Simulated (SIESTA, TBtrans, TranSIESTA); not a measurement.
# Green-function transport: Pt chain with one bond drawn out by 2.0 Å, part 4 of 5

Wanted: T(E) and the current-voltage curve of Pt chain with one bond drawn out by 2.0 Å. The current runs along the third cell vector; the first and last atoms are layers of the leads.

SIESTA 5.4.2, TranSIESTA 5.4.2 and TBtrans 5.4.2; LDA, numerical atomic orbitals (DZP), PseudoDojo norm-conserving files converted to PSML; Green functions with half-infinite leads (the session's first sound run).

So far, transmission at the Fermi level: step 4 (transmission at zero bias) 0.183; step 6 (bias 0.1 V) 0.183. Also open channels of the lead: step 4 4.00.

## Step 8: Transmission and current under bias, case first run, bias 0.2 V

This step: LDA, numerical atomic orbitals (DZP), PseudoDojo norm-conserving files converted to PSML; open system by non-equilibrium Green functions (TBtrans 5.4.2).

The input, TBT.fdf:

```
TS.Voltage 0.2 eV
%block TBT.k
  1 0 0 0.0
  0 1 0 0.0
  0 0 1 0.0
%endblock TBT.k
%block TBT.Contour.line
  from -2.0125 eV to 2.0125 eV
  delta 0.025 eV
  method mid-rule
%endblock TBT.Contour.line
TBT.T.Bulk true
TBT.DOS.Gf true
TBT.T.Eig 3
TBT.Elecs.Eta 0.0001 eV
TBT.DOS.A true
TBT.Current.Orb true
%include DEV.fdf
```

Run with:

```sh
$ OMP_NUM_THREADS=1 mpirun -n 4 tbtrans TBT.fdf > main.tbt0.2.out
```

The program printed:

```text
[set-up: chosen lines alone; mixer, timer, moment and ruler lines and repeats of a warning are left out throughout]
                           *  WELCOME TO TBtrans  *
reinit: Reading from file TBT.fdf
reinit: System Label: DEV
tbt: Number of transport k-points = 1
tbt: Electronic temperature (reference)             =  300.0000 K
tbt: Voltage                                        =    0.2000 Volts
tbt:           >> Electrodes <<
tbt: >> Left
tbt:   Chemical shift                               =    0.100000 eV
tbt:   Electronic temperature                       =  300.000000 K
[...]
tbt:   Chemical shift                               =   -0.100000 eV
tbt:   Electronic temperature                       =  300.000000 K
tbt:   Electrode self-energy imaginary Eta          =  0.1000E-03 eV
ts:              >> TBtrans contour <<
 Left principal cell is perfect!
 Right principal cell is perfect!
Region (4): [A]-device
  [ 5 -- 8 ]
  [ 1 -- 4 ]
  [ 5 -- 6 ]
  [ 9 -- 12 ]
  [ 7 -- 8 ]
Region (4): [TRI] device region
tbt: [memory] sum of electrode and sparse: 924.977 kB
tbt: Estimated file size of DEV.TBT.nc: 2.192 MB
[...]
Currents (ensure entire Fermi function window):
Left -> Right, V [V] / I [A]: 0.200000     V / 0.140991E-05 A
Left -> Right, V [V] / P [W]: 0.200000     V / -.136185E-06 W
```

Run time: 2.4 s. Hardware: 4 MPI ranks of Arm Neoverse V2, shared host; peak memory 0.19 GiB.

One spin; bias 0.2 V. The transmission by energy, zero at the mean Fermi level:

```
energy (eV)  transmission
     -2.000        0.0210
     -1.900        0.0229
     -1.800        0.0254
     -1.700        0.0353
     -1.600        0.0431
     -1.500        0.0607
     -1.400        0.0700
     -1.300        0.0751
     -1.200        0.0799
     -1.100        0.0850
     -1.000        0.0905
     -0.900        0.0966
     -0.800         0.103
     -0.700         0.110
     -0.600         0.118
     -0.500         0.127
     -0.400         0.137
     -0.300         0.147
     -0.200         0.159
     -0.100         0.170
      0.000         0.182
      0.100         0.193
      0.200         0.201
      0.300         0.207
      0.400         0.214
      0.500         0.219
      0.600         0.224
      0.700         0.227
      0.800         0.232
      0.900         0.238
      1.000         0.244
      1.100         0.250
      1.200         0.257
      1.300         0.265
      1.400         0.272
      1.500         0.281
      1.600         0.290
      1.700         0.300
      1.800         0.310
      1.900         0.321
      2.000         0.333
```

The current is 2.82 μA for both spins, so I/V is 0.182 G0. TBtrans prints one spin, half of that.

## Step 9: Self-consistent junction under bias, case first run, bias 0.4 V

This step: LDA, numerical atomic orbitals (DZP), PseudoDojo norm-conserving files converted to PSML; open system by non-equilibrium Green functions (TranSIESTA 5.4.2).

The bias moves on to 0.4 V from the last converged density.

The input, DEV.fdf:

```
SystemLabel DEV
NumberOfAtoms 12
NumberOfSpecies 1
%block ChemicalSpeciesLabel
  1 78 Pt
%endblock ChemicalSpeciesLabel
LatticeConstant 1.0 Ang
%block LatticeVectors
  9.000000 0.000000 0.000000
  0.000000 9.000000 0.000000
  0.000000 0.000000 30.800000
%endblock LatticeVectors
AtomicCoordinatesFormat Ang
%block AtomicCoordinatesAndAtomicSpecies
  4.500000 4.500000 1.200000 1
  4.500000 4.500000 3.600000 1
  4.500000 4.500000 6.000000 1
  4.500000 4.500000 8.400000 1
  4.500000 4.500000 10.800000 1
  4.500000 4.500000 13.200000 1
  4.500000 4.500000 17.600000 1
  4.500000 4.500000 20.000000 1
  4.500000 4.500000 22.400000 1
  4.500000 4.500000 24.800000 1
  4.500000 4.500000 27.200000 1
  4.500000 4.500000 29.600000 1
%endblock AtomicCoordinatesAndAtomicSpecies
XC.Functional LDA
XC.Authors PW92
PAO.BasisSize DZP
PAO.EnergyShift 0.01 Ry
PAO.SplitNorm 0.15
Mesh.Cutoff 300 Ry
ElectronicTemperature 300 K
Spin non-polarized
MaxSCFIterations 120
SCF.MustConverge true
SCF.DM.Tolerance 0.002
SCF.H.Tolerance 0.03 eV
TS.SCF.DM.Tolerance 0.0001
TS.SCF.H.Tolerance 3.675e-04 Ry
SCF.Mixer.Method Pulay
SCF.Mixer.Weight 0.1
SCF.Mixer.History 4
WriteMullikenPop 1
%block kgrid.MonkhorstPack
  1 0 0 0.0
  0 1 0 0.0
  0 0 5 0.0
%endblock kgrid.MonkhorstPack
%block TS.Elecs
  Left
  Right
%endblock TS.Elecs
%block TS.Elec.Left
  HS ELEC.TSHS
  DM-init bulk
  chemical-potential Left
  semi-inf-direction -A3
  electrode-position 1
  bulk true
  Eta 0.0001 eV
  Out-of-core true
  tbt.Out-of-core false
%endblock TS.Elec.Left
%block TS.Elec.Right
  HS ELEC.TSHS
  DM-init bulk
  chemical-potential Right
  semi-inf-direction +A3
  electrode-position end -1
  bulk true
  Eta 0.0001 eV
  Out-of-core true
  tbt.Out-of-core false
%endblock TS.Elec.Right
%block TS.ChemPots
  Left
  Right
%endblock TS.ChemPots
%block TS.ChemPot.Left
  mu V/2
  contour.eq
    begin
      C-Left
      T-Left
    end
%endblock TS.ChemPot.Left
%block TS.Contour.C-Left
  part circle
  from -120.0 eV + V/2 to -10 kT + V/2
  points 40
  method g-legendre
%endblock TS.Contour.C-Left
%block TS.Contour.T-Left
  part tail
  from prev to inf
  points 10
  method g-fermi
%endblock TS.Contour.T-Left
%block TS.ChemPot.Right
  mu -V/2
  contour.eq
    begin
      C-Right
      T-Right
    end
%endblock TS.ChemPot.Right
%block TS.Contour.C-Right
  part circle
  from -120.0 eV - V/2 to -10 kT - V/2
  points 40
  method g-legendre
%endblock TS.Contour.C-Right
%block TS.Contour.T-Right
  part tail
  from prev to inf
  points 10
  method g-fermi
%endblock TS.Contour.T-Right
TS.Elecs.Neglect.Principal true
TS.Contours.Eq.Pole 2.5 eV
%block TS.Contours.nEq
  neq
%endblock TS.Contours.nEq
%block TS.Contour.nEq.neq
  part line
  from -|V|/2 - 5 kT to |V|/2 + 5 kT
  delta 0.02 eV
  method mid-rule
%endblock TS.Contour.nEq.neq
SaveElectrostaticPotential true
DM.UseSaveDM true
SolutionMethod transiesta
TS.Voltage 0.4 eV
TS.SCF.dQ.Converge false
TS.Contours.nEq.Eta 0.005 eV
```

Run with:

```sh
$ OMP_NUM_THREADS=1 mpirun -n 4 siesta DEV.fdf > main.scf0.4.out
```

The program printed:

```text
[...]
initatomlists: Number of atoms, orbitals, and projectors:     12   228   384
siesta: k-grid: Number of k-points = 3
ts: Voltage                                         =    0.4000 Volts
Attempting to read DM, EDM from TSDE file... Succeeded...
InitMesh: MESH = 96 x 96 x 324 = 2985984
[...]
iscf     Eharris(eV)        E_KS(eV)     FreeEng(eV)     dDmax    Ef(eV) dHmax(eV)
[...]
ts-scf:   16   -52437.741201   -52437.736711   -52437.736711  0.000260 -5.564676  0.003491
ts-q:    71.157    71.240     0.789    71.240     0.784 -0.300E-01
[...]
ts-q:    71.157    71.240     0.789    71.240     0.784 -0.297E-01
ts-scf:   19   -52437.735940   -52437.735893   -52437.735893  0.000021 -5.564676  0.001082
[...]
SCF Convergence by DM+H criterion
max |DM_out - DM_in|         :     0.0000210744
max |H_out - H_in|      (eV) :     0.0010821660
     Q(TS) - Q(dev)          :    -0.0297222531
SCF cycle converged after 19 iterations
Total charge                  [Q]  :    215.97028
Excess charge                [dQ]  : -2.97223E-02
siesta:         Total =  -42603.158590
siesta:         Fermi =      -5.564676
dhscf: Vacuum level (max, mean) =    0.352636    0.002667 eV
Job completed
```

Wall time 9.5 s (4 MPI ranks); peak memory 0.95 GiB.

Electrostatic, mean over the points within 1.5 Å of the atoms' projections. Potential energy less that at 0 V, bias 0.4 V against z:

z (Å), potential energy less that at 0 V, bias 0.4 V (eV) and a bar from the least value:
```
        0      0.200 #############################
        1      0.197 #############################
        2      0.194 #############################
        3      0.191 #############################
        4      0.188 ############################
        5      0.185 ############################
        6      0.184 ############################
        7      0.184 ############################
        8      0.189 ############################
        9      0.197 #############################
       10      0.200 #############################
       11      0.180 ############################
       12      0.176 ###########################
       13      0.211 ##############################
       14      0.184 ############################
       15      0.061 ###################
       16     -0.088 ########
       17     -0.196 #
       18     -0.203 
       19     -0.173 ##
       20     -0.183 #
       21     -0.198 
       22     -0.197 
       23     -0.189 #
       24     -0.185 #
       25     -0.185 #
       26     -0.187 #
       27     -0.189 #
       28     -0.192 #
       29     -0.195 #
       30     -0.199
```

The open region is not held to a fixed charge; it ends 0.030 electron under neutrality, which is small.

## Step 10: Transmission and current under bias, case first run, bias 0.4 V

This step: LDA, numerical atomic orbitals (DZP), PseudoDojo norm-conserving files converted to PSML; open system by non-equilibrium Green functions (TBtrans 5.4.2).

Edit TBT.fdf of step 8 so:

```diff
@@ -1,2 +1,2 @@
-TS.Voltage 0.2 eV
+TS.Voltage 0.4 eV
 %block TBT.k
```

Run with:

```sh
$ OMP_NUM_THREADS=1 mpirun -n 4 tbtrans TBT.fdf > main.tbt0.4.out
```

The program printed:

```text
[set-up: chosen lines alone; mixer, timer, moment and ruler lines and repeats of a warning are left out throughout]
                           *  WELCOME TO TBtrans  *
reinit: Reading from file TBT.fdf
reinit: System Label: DEV
tbt: Number of transport k-points = 1
tbt: Electronic temperature (reference)             =  300.0000 K
tbt: Voltage                                        =    0.4000 Volts
tbt:           >> Electrodes <<
tbt: >> Left
tbt:   Chemical shift                               =    0.200000 eV
tbt:   Electronic temperature                       =  300.000000 K
[...]
tbt:   Chemical shift                               =   -0.200000 eV
tbt:   Electronic temperature                       =  300.000000 K
tbt:   Electrode self-energy imaginary Eta          =  0.1000E-03 eV
ts:              >> TBtrans contour <<
 Left principal cell is perfect!
 Right principal cell is perfect!
Region (4): [A]-device
  [ 5 -- 8 ]
  [ 1 -- 4 ]
  [ 5 -- 6 ]
  [ 9 -- 12 ]
  [ 7 -- 8 ]
Region (4): [TRI] device region
tbt: [memory] sum of electrode and sparse: 924.977 kB
tbt: Estimated file size of DEV.TBT.nc: 2.192 MB
[...]
Currents (ensure entire Fermi function window):
Left -> Right, V [V] / I [A]: 0.400000     V / 0.276786E-05 A
Left -> Right, V [V] / P [W]: 0.400000     V / -.530484E-06 W
```

The job ended after 2.4 s (4 MPI ranks; peak memory 0.2 GiB).

One spin; bias 0.4 V. Table of transmission by energy, zero at the mean Fermi level:

```
energy (eV)  transmission
     -2.000        0.0210
     -1.900        0.0232
     -1.800        0.0314
     -1.700        0.0378
     -1.600        0.0422
     -1.500        0.0471
     -1.400        0.0668
     -1.300        0.0760
     -1.200        0.0809
     -1.100        0.0857
     -1.000        0.0911
     -0.900        0.0969
     -0.800         0.103
     -0.700         0.111
     -0.600         0.118
     -0.500         0.127
     -0.400         0.137
     -0.300         0.147
     -0.200         0.158
     -0.100         0.169
      0.000         0.180
      0.100         0.189
      0.200         0.196
      0.300         0.205
      0.400         0.212
      0.500         0.218
      0.600         0.222
      0.700         0.227
      0.800         0.233
      0.900         0.238
      1.000         0.244
      1.100         0.251
      1.200         0.258
      1.300         0.265
      1.400         0.273
      1.500         0.281
      1.600         0.290
      1.700         0.300
      1.800         0.310
      1.900         0.321
      2.000         0.333
```

The current is 5.54 μA for both spins, so I/V is 0.179 G0. TBtrans prints one spin, half of that.

## Step 11: Transmission and current under bias, case first run, bias 0.7 V

The self-consistent run for this step, of the same form as before, is left out; it ended after 19 cycles with 0.030 electron out of balance.

Edit TBT.fdf of step 10 so:

```diff
@@ -1,2 +1,2 @@
-TS.Voltage 0.4 eV
+TS.Voltage 0.7 eV
 %block TBT.k
```

Run with:

```sh
$ OMP_NUM_THREADS=1 mpirun -n 4 tbtrans TBT.fdf > main.tbt0.7.out
```

The program printed:

```text
[set-up: chosen lines alone; mixer, timer, moment and ruler lines and repeats of a warning are left out throughout]
                           *  WELCOME TO TBtrans  *
reinit: Reading from file TBT.fdf
reinit: System Label: DEV
tbt: Number of transport k-points = 1
tbt: Electronic temperature (reference)             =  300.0000 K
tbt: Voltage                                        =    0.7000 Volts
tbt:           >> Electrodes <<
tbt: >> Left
tbt:   Chemical shift                               =    0.350000 eV
tbt:   Electronic temperature                       =  300.000000 K
[...]
tbt:   Chemical shift                               =   -0.350000 eV
tbt:   Electronic temperature                       =  300.000000 K
tbt:   Electrode self-energy imaginary Eta          =  0.1000E-03 eV
ts:              >> TBtrans contour <<
 Left principal cell is perfect!
 Right principal cell is perfect!
Region (4): [A]-device
  [ 5 -- 8 ]
  [ 1 -- 4 ]
  [ 5 -- 6 ]
  [ 9 -- 12 ]
  [ 7 -- 8 ]
Region (4): [TRI] device region
tbt: [memory] sum of electrode and sparse: 924.977 kB
tbt: Estimated file size of DEV.TBT.nc: 2.192 MB
[...]
Currents (ensure entire Fermi function window):
Left -> Right, V [V] / I [A]: 0.700000     V / 0.469514E-05 A
Left -> Right, V [V] / P [W]: 0.700000     V / -.154023E-05 W
```

The job ended after 2.5 s (4 MPI ranks; peak memory 0.2 GiB).

One spin; bias 0.7 V. Table of transmission by energy, zero at the mean Fermi level:

```
energy (eV)  transmission
     -2.000        0.0217
     -1.800        0.0344
     -1.600        0.0415
     -1.400        0.0501
     -1.200        0.0835
     -1.000        0.0930
     -0.800         0.104
     -0.600         0.119
     -0.400         0.136
     -0.200         0.156
      0.000         0.172
      0.200         0.191
      0.400         0.206
      0.600         0.221
      0.800         0.234
      1.000         0.246
      1.200         0.259
      1.400         0.274
      1.600         0.291
      1.800         0.311
      2.000         0.334
```

The current is 9.39 μA for both spins, so I/V is 0.173 G0. TBtrans prints one spin, half of that.

## Step 12: The I-V curve, case first run

This step: LDA, numerical atomic orbitals (DZP), PseudoDojo norm-conserving files converted to PSML; open system by non-equilibrium Green functions (SIESTA post-processed).

The currents of all voltages are gathered, beside the estimate that a fixed zero-bias T(E) would give.

The current through one cell, both spins by bias:

```
bias (V)  self-consistent (μA)  from the zero-bias transmission (μA)
   0.000                     0                                     0
   0.100                  1.41                                  1.42
   0.200                  2.82                                  2.83
   0.400                  5.54                                  5.64
   0.700                  9.39                                  9.80
```

## Step 13: The open system under bias, case bias reversed, bias -0.1 V

This step: LDA, numerical atomic orbitals (DZP), PseudoDojo norm-conserving files converted to PSML; open system by non-equilibrium Green functions (TranSIESTA 5.4.2).

The bias is reversed, starting again from a zero-bias density: -0.1 V.

Edit DEV.fdf of step 9 so:

```diff
@@ -134,3 +134,3 @@
 SolutionMethod transiesta
-TS.Voltage 0.4 eV
+TS.Voltage -0.1 eV
 TS.SCF.dQ.Converge false
```

Run with:

```sh
$ OMP_NUM_THREADS=1 mpirun -n 4 siesta DEV.fdf > reverse.scf-0.1.out
```

The program printed:

```text
[...]
initatomlists: Number of atoms, orbitals, and projectors:     12   228   384
siesta: k-grid: Number of k-points = 3
ts: Voltage                                         =   -0.1000 Volts
Attempting to read DM, EDM from TSDE file... Succeeded...
InitMesh: MESH = 96 x 96 x 324 = 2985984
[...]
iscf     Eharris(eV)        E_KS(eV)     FreeEng(eV)     dDmax    Ef(eV) dHmax(eV)
[...]
ts-scf:   13   -52437.719042   -52437.738107   -52437.738107  0.000710 -5.564676  0.014343
ts-q:    71.157    71.240     0.786    71.240     0.787 -0.300E-01
[...]
ts-q:    71.157    71.240     0.786    71.240     0.787 -0.296E-01
ts-scf:   16   -52437.751231   -52437.748835   -52437.748835  0.000080 -5.564676  0.002547
[...]
SCF Convergence by DM+H criterion
max |DM_out - DM_in|         :     0.0000803880
max |H_out - H_in|      (eV) :     0.0025469476
     Q(TS) - Q(dev)          :    -0.0296235068
SCF cycle converged after 16 iterations
Total charge                  [Q]  :    215.97038
Excess charge                [dQ]  : -2.96235E-02
siesta:         Total =  -42603.171533
siesta:         Fermi =      -5.564676
dhscf: Vacuum level (max, mean) =    0.202512    0.002752 eV
Job completed
```

It took 8.2 s on 4 MPI ranks; peak memory 0.93 GiB.

Electrostatic, mean over the points within 1.5 Å of the atoms' projections. Potential energy less that at 0 V, bias -0.1 V against z:

```
z (Å)  potential energy less that at 0 V, bias -0.1 V (eV)
    0                                              -0.0500
    1                                              -0.0491
    2                                              -0.0482
    3                                              -0.0473
    4                                              -0.0465
    5                                              -0.0457
    6                                              -0.0451
    7                                              -0.0451
    8                                              -0.0463
    9                                              -0.0478
   10                                              -0.0474
   11                                              -0.0417
   12                                              -0.0407
   13                                              -0.0479
   14                                              -0.0419
   15                                              -0.0119
   16                                               0.0249
   17                                               0.0511
   18                                               0.0518
   19                                               0.0438
   20                                               0.0465
   21                                               0.0502
   22                                               0.0495
   23                                               0.0473
   24                                               0.0462
   25                                               0.0461
   26                                               0.0466
   27                                               0.0473
   28                                               0.0480
   29                                               0.0488
   30                                               0.0497
```

The open region is not held to a fixed charge; it ends 0.030 electron under neutrality, which is small.

(Continued in part 5 of 5.)

[Logs are printed without paths, hosts, clocks, repeated set-up lines and the standing remarks that a program may print on its own settings, such as how far it seeks lower states.]

[Hosts, paths, dates, database ids (printed as entryN), source tags and the programs' standing remarks are cut or masked in the printed files.]

[The hand estimate by Mott's formula is printed only where it lies within 25 % of the full integral.]
